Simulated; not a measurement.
# Is Zr2Mo in the C11b ordering a stable metal?, part 2 of 3

Question: is the lattice of Zr2Mo in the C11b ordering stable, and if so, what are its coupling constant and resistivity?

DFT PBE, scalar-relativistic, plane waves, PAW.

So far. Step 2 (Rough relaxation): The largest force is now 0.0081 eV/Å and the largest stress component 0.23 GPa.

The structure was built from a prototype and need not be the compound's stable phase.

### Step 3. Relaxing cell and atoms

The structure is brought to rest under this functional.

Input file input.yaml:

```yaml
crystal:
  lattice:
    - [3.4157091601, 0.0, 0.0]
    - [0.0, 3.4157091601, 0.0]
    - [1.7078545801, 1.7078545801, 5.2084622987]
  atoms:
    - { symbol: Mo, position: [0.0, 0.0, 0.0] }
    - { symbol: Zr, position: [0.6497813439, 0.6497813439, 0.7004373122] }
    - { symbol: Zr, position: [0.3502186561, 0.3502186561, 0.2995626878] }
kpoints:
  mp_grid: { grid: [10, 10, 10] }
hamiltonian:
  xc: pbe
scf:
  occupations: { method: gaussian, width: 0.1 }
output:
  forces: true
  stress: true
  eigenvalues: true
  write_density: true
  write_potential: true
  elf: true
  volumetric_format: npy
relax:
  adjacent_minimum: "off"
  f_tol: 0.005
  max_steps: 80
  cell: { stress_tol: 0.05 }
```

The run is started by

```
$ dft run input.yaml --threads 4 --pin off --max-ram 8192MiB --backend cpu --events-out ev --progress --plain --runs-dir out
```

Numbers of over 12 decimals in the logs are rounded to 6 here.

The log of the run:

```text
[the first part of the log is left out]
  E_vxc        = -611.219266  (∫ρ·V_xc dr)
  E_paw        = -9110.113259  (= ΣΔE_a)
  E_vpaw       = -305.904076  (= ΣTr[D̂ρ^β])
  E_aug_tail   = 0.000088  (compensation charges beyond the density's cutoff)
  E_ewald      = -3639.618791
  E_smearing   = -0.026340  (= −TS)
  E_closure    = -0.000000  (closes the sum)
  Σ components = -13323.655572   (vs F -13323.655572, Δ=0.00e0)
--- Forces (eV/Å), atoms counted from 1 ---
  atom   1  Mo     0.00000000     0.00000000     0.00000000
  atom   2  Zr    -0.00000000    -0.00000000    -0.00110162
  atom   3  Zr     0.00000000     0.00000000     0.00110162
  max |Σ_I F_I| component: 2.17e-19 eV/Å
--- Stress (GPa, compression-positive) ---
        0.004411      -0.000000       0.000000
       -0.000000       0.004411       0.000000
        0.000000       0.000000       0.004719
  P = ⅓ Tr σ = 0.0045 GPa (0.045 kbar)
--- Band table (eV; the first three rows and the last of 102) ---
[...]
--- Relaxed structure (4 steps of the walk, 4 accepted, 1 SCFs on fresh bases) ---
[...]
cell:  # Å, volume = 60.7698 Å³
    - [3.396525, 3.7273152546292146e-18, -1.6302968096180082e-11]
    - [3.727315254620858e-18, 3.396525, -1.6302969836256586e-11]
    - [1.698262, 1.698262, 5.267667]
  atoms:
    - { symbol: Mo, position: [0, 0, 0] }
    - { symbol: Zr, position: [0.649317, 0.649317, 0.701366] }
    - { symbol: Zr, position: [0.350683, 0.350683, 0.298634] }
```

Wall time 9.4 s (4 threads of Arm Neoverse V2, shared host); peak memory 0.46 GiB.

Relaxation path:

```
step  energy less that of the first step (eV)  largest force component (eV/Å)  pressure (GPa)  volume (Å³)
   1                                   0.0000                          0.0004           -0.16        60.77
   2                                  -0.0023                          0.0279            0.30        60.58
   3                                  -0.0024                          0.0153           -0.18        60.90
   4                                  -0.0026                          0.0011            0.00        60.77
   5                                  -0.0026                          0.0011            0.00        60.77
```

The log counts 1 steps on a newly chosen plane-wave basis, not all of them marked here; energy and pressure can jump at such steps.

```csv
"conventional cell, symmetrised",before,after,change
a (Å),3.416,3.397,-0.6 %
b (Å),3.416,3.397,-0.6 %
c (Å),10.417,10.535,+1.1 %
volume (Å³/atom),20.26,20.26,+0.0 %
```

Final coordinates:

```cif
data_structure
_symmetry_space_group_name_H-M 'P 1'
_symmetry_Int_Tables_number 1
_cell_length_a 3.3965
_cell_length_b 3.3965
_cell_length_c 5.7893
_cell_angle_alpha 72.942
_cell_angle_beta 72.942
_cell_angle_gamma 90.000
_cell_volume 60.77
loop_
_atom_site_label
_atom_site_type_symbol
_atom_site_fract_x
_atom_site_fract_y
_atom_site_fract_z
_atom_site_occupancy
Mo1 Mo 0.00000 0.00000 0.00000 1
Zr2 Zr 0.64932 0.64932 0.70137 1
Zr3 Zr 0.35068 0.35068 0.29863 1
```

This step gave:

```yaml
pressure: 0.004514 GPa
```

ELF in the ac plane of the conventional cell at fractional y = 0.000, with atoms of Mo and Zr within 0.2 Å of it. It is the smooth field of the valence electrons, not physical close to the nuclei.

Ten even steps from '_' (0.15) to '@' (0.76), each cell a mean:
```
##%%%%==....--==::__..**%%%%
++++==::..--==++==::::--==++
__....--======--====--::..__
====++++==--::::--==++++++==
--==========------========--
______..::==++++==--..______
%%##++::__..--==--..__--**##
++%%@@##::__..::..__--%%@@##
::**@@##::__..::..__==%%%%==
@@@@%%==....--==--....++%%@@
::::....::==++++==--::....::
____::==++++======++==--..__
____..::==++++==++==--::____
**++--....--==++==::..::==++
##%%@@**..__::--::__::##@@%%
..++@@%%::__..::____==@@%%==
%%@@@@++..__::--..__::##@@@@
====::____::==++==..__..--==
____..::--==========--::..__
++++++++++----::--==++++++++
::----====----::--======--::
......::--========--::::....
####**--..::==++--....==##%%
==##%%++____::==::__..**%%**
```
Columns run along a (3.4 Å), rows up along c (10.5 Å), edges of the conventional cell, whose origin can differ from the input's. Atoms in or near the plane, at fractional coordinates: Mo at (0.00, 0.00), Zr at (0.00, 0.35), Zr at (0.00, 0.65).

Electrostatic potential energy in the ac plane of the conventional cell at fractional y = 0.000, with atoms of Mo and Zr within 0.2 Å of it. With pseudopotentials it is smooth inside the atoms' cores, unlike the true potential.

Ten even steps from '_' (-61 eV) to '@' (18 eV), each cell a mean:
```
____--++%%@@@@@@@@@@##++::__
==++**%%@@@@@@@@@@@@@@%%**++
@@@@@@@@@@@@@@@@@@@@@@@@@@@@
@@@@@@@@@@@@@@@@@@@@@@@@@@@@
@@@@@@@@@@@@@@@@@@@@@@@@@@@@
%%%%@@@@@@@@@@@@@@@@@@@@@@%%
++++##%%@@@@@@@@@@@@%%%%**++
__..--**%%@@@@@@@@@@##++::__
____::++%%@@@@@@@@%%##==..__
::--++##%%@@@@@@@@@@%%**==--
##%%%%@@@@@@@@@@@@@@@@@@%%##
@@@@@@@@@@@@@@@@@@@@@@@@@@@@
@@@@@@@@@@@@@@@@@@@@@@@@@@@@
****##%%@@@@@@@@@@@@@@%%##**
__..--**%%@@@@@@@@@@%%++::..
____::++##@@@@@@@@%%##==..__
..::==##%%@@@@@@@@@@%%**--::
####%%%%@@@@@@@@@@@@@@%%%%##
@@@@@@@@@@@@@@@@@@@@@@@@@@@@
@@@@@@@@@@@@@@@@@@@@@@@@@@@@
@@@@@@@@@@@@@@@@@@@@@@@@@@@@
##%%%%@@@@@@@@@@@@@@@@@@%%%%
::--++##%%@@@@@@@@@@%%**==::
____::++%%@@@@@@@@@@##==..__
```
Columns run along a (3.4 Å; values clipped at the 3rd and 97th percentile), rows up along c (10.5 Å), edges of the conventional cell, whose origin can differ from the input's. Atoms in or near the plane, at fractional coordinates: Mo at (0.00, 0.00), Zr at (0.00, 0.35), Zr at (0.00, 0.65).

Valence density in the ac plane of the conventional cell at fractional y = 0.000, with atoms of Mo and Zr within 0.2 Å of it. It is the smooth field of the valence electrons, not physical close to the nuclei.

Values in e/Å³, 24 rows by 14 columns, each cell a mean:
```
6.0 5.5 3.5 1.5 0.5 0.3 0.2 0.2 0.2 0.3 0.7 2.0 4.3 5.7
2.3 1.9 1.2 0.6 0.3 0.2 0.2 0.2 0.2 0.3 0.4 0.7 1.4 2.0
0.3 0.3 0.3 0.2 0.2 0.2 0.2 0.2 0.2 0.2 0.2 0.3 0.3 0.3
0.2 0.2 0.2 0.2 0.2 0.2 0.2 0.2 0.2 0.2 0.2 0.2 0.2 0.2
0.2 0.2 0.2 0.2 0.2 0.1 0.1 0.1 0.1 0.1 0.2 0.2 0.2 0.2
0.3 0.3 0.2 0.2 0.2 0.1 0.1 0.1 0.1 0.2 0.2 0.2 0.2 0.3
1.8 1.5 0.9 0.5 0.2 0.2 0.1 0.1 0.2 0.2 0.3 0.6 1.1 1.7
3.8 3.8 2.9 1.4 0.5 0.2 0.2 0.2 0.2 0.3 0.7 1.8 3.3 3.8
3.4 3.9 3.3 1.6 0.6 0.2 0.2 0.2 0.2 0.3 0.8 2.1 3.7 3.8
3.1 2.8 1.8 0.8 0.4 0.2 0.2 0.2 0.2 0.3 0.4 1.1 2.1 2.9
0.7 0.6 0.4 0.3 0.2 0.2 0.2 0.2 0.2 0.2 0.2 0.3 0.5 0.6
0.2 0.2 0.2 0.2 0.2 0.2 0.2 0.2 0.2 0.2 0.2 0.2 0.2 0.2
0.3 0.3 0.2 0.2 0.2 0.2 0.2 0.2 0.2 0.2 0.2 0.2 0.2 0.3
1.4 1.2 0.7 0.4 0.3 0.2 0.2 0.2 0.2 0.2 0.3 0.5 0.9 1.3
3.8 3.6 2.5 1.2 0.5 0.2 0.2 0.2 0.2 0.3 0.6 1.5 3.0 3.7
3.3 3.9 3.4 1.7 0.6 0.2 0.2 0.2 0.2 0.3 0.8 2.2 3.8 3.7
3.5 3.2 2.1 1.0 0.4 0.2 0.2 0.1 0.2 0.2 0.5 1.3 2.6 3.3
0.9 0.8 0.5 0.3 0.2 0.2 0.1 0.1 0.1 0.2 0.2 0.3 0.6 0.8
0.2 0.2 0.2 0.2 0.2 0.1 0.1 0.1 0.1 0.1 0.2 0.2 0.2 0.2
0.2 0.2 0.2 0.2 0.2 0.2 0.2 0.2 0.2 0.2 0.2 0.2 0.2 0.2
0.2 0.2 0.2 0.2 0.2 0.2 0.2 0.2 0.2 0.2 0.2 0.2 0.2 0.2
0.6 0.6 0.4 0.3 0.2 0.2 0.2 0.2 0.2 0.2 0.3 0.3 0.5 0.6
3.9 3.4 2.0 0.9 0.4 0.2 0.2 0.2 0.2 0.3 0.5 1.2 2.5 3.6
6.4 6.2 4.2 1.8 0.6 0.3 0.2 0.2 0.2 0.3 0.8 2.4 5.0 6.3
```
Columns run along a (3.4 Å), rows up along c (10.5 Å), edges of the conventional cell, whose origin can differ from the input's. Atoms in or near the plane, at fractional coordinates: Mo at (0.00, 0.00), Zr at (0.00, 0.35), Zr at (0.00, 0.65).

The largest force is now 0.0011 eV/Å and the largest stress component 0.0047 GPa.

### Step 4. Tight relaxation

Residual forces and stress shift phonon frequencies, so the cell is relaxed again, with tight thresholds and the mesh and smearing of this input.

Input file input.yaml:

```yaml
crystal:
  lattice:
    - [3.3965245752, 0.0, 0.0]
    - [0.0, 3.3965245752, 0.0]
    - [1.6982622876, 1.6982622876, 5.2676670219]
  atoms:
    - { symbol: Mo, position: [0.0, 0.0, 0.0] }
    - { symbol: Zr, position: [0.6493170839, 0.6493170839, 0.7013658322] }
    - { symbol: Zr, position: [0.3506829161, 0.3506829161, 0.2986341678] }
kpoints:
  mp_grid: { grid: [8, 8, 8] }
hamiltonian:
  xc: pbe
scf:
  occupations: { method: methfessel_paxton, width: 0.2 }
output:
  forces: true
  stress: true
  eigenvalues: true
relax:
  adjacent_minimum: "off"
  f_tol: 0.001
  max_steps: 60
  cell: { stress_tol: 0.01 }
```

The log of the run:

```text
[the first part of the log is left out]
  E_vxc        = -611.191617  (∫ρ·V_xc dr)
  E_paw        = -9110.095963  (= ΣΔE_a)
  E_vpaw       = -305.883520  (= ΣTr[D̂ρ^β])
  E_aug_tail   = 0.000088  (compensation charges beyond the density's cutoff)
  E_ewald      = -3638.009122
  E_smearing   = -0.004166  (= −TS)
  E_closure    = 0.000000  (closes the sum)
  Σ components = -13323.655135   (vs F -13323.655135, Δ=0.00e0)
--- Forces (eV/Å), atoms counted from 1 ---
  atom   1  Mo    -0.00000000     0.00000000     0.00000000
[...]
0.000000       0.000861       0.000000
        0.000000       0.000000      -0.000047
  P = ⅓ Tr σ = 0.0006 GPa (0.006 kbar)
--- Band table (eV; the first three rows and the last of 59) ---
[...]
--- Relaxed structure (5 steps of the walk, 4 accepted, 1 SCFs on fresh bases) ---
[...]
cell:  # Å, volume = 60.8228 Å³
    - [3.399340, 0, 0.0]
    - [0, 3.399340, 0.0]
    - [1.699670, 1.699670, 5.263528]
  atoms:
    - { symbol: Mo, position: [0, 0, 0] }
    - { symbol: Zr, position: [0.649134, 0.649134, 0.701731] }
    - { symbol: Zr, position: [0.350866, 0.350866, 0.298269] }
```

Run time: 6.1 s. Hardware: 4 threads; peak memory 0.42 GiB.

Little changed from the start: no atom moved by 0.005 Å and no cell edge by 0.1 %.

This step gave:

- pressure: 5.59e-4 GPa
- volume per atom: 20.27 Å³

The largest force is now 2.3e-4 eV/Å and the largest stress component 8.6e-4 GPa, small enough for phonons.

(Part 2 of 3 ends here.)

[Logs are printed without paths, hosts, clocks, repeated set-up lines and the standing remarks that a program may print on its own settings, such as how far it seeks lower states.]

[Hosts, paths, dates, database ids (printed as entryN), source tags and the programs' standing remarks are cut or masked in the printed files.]
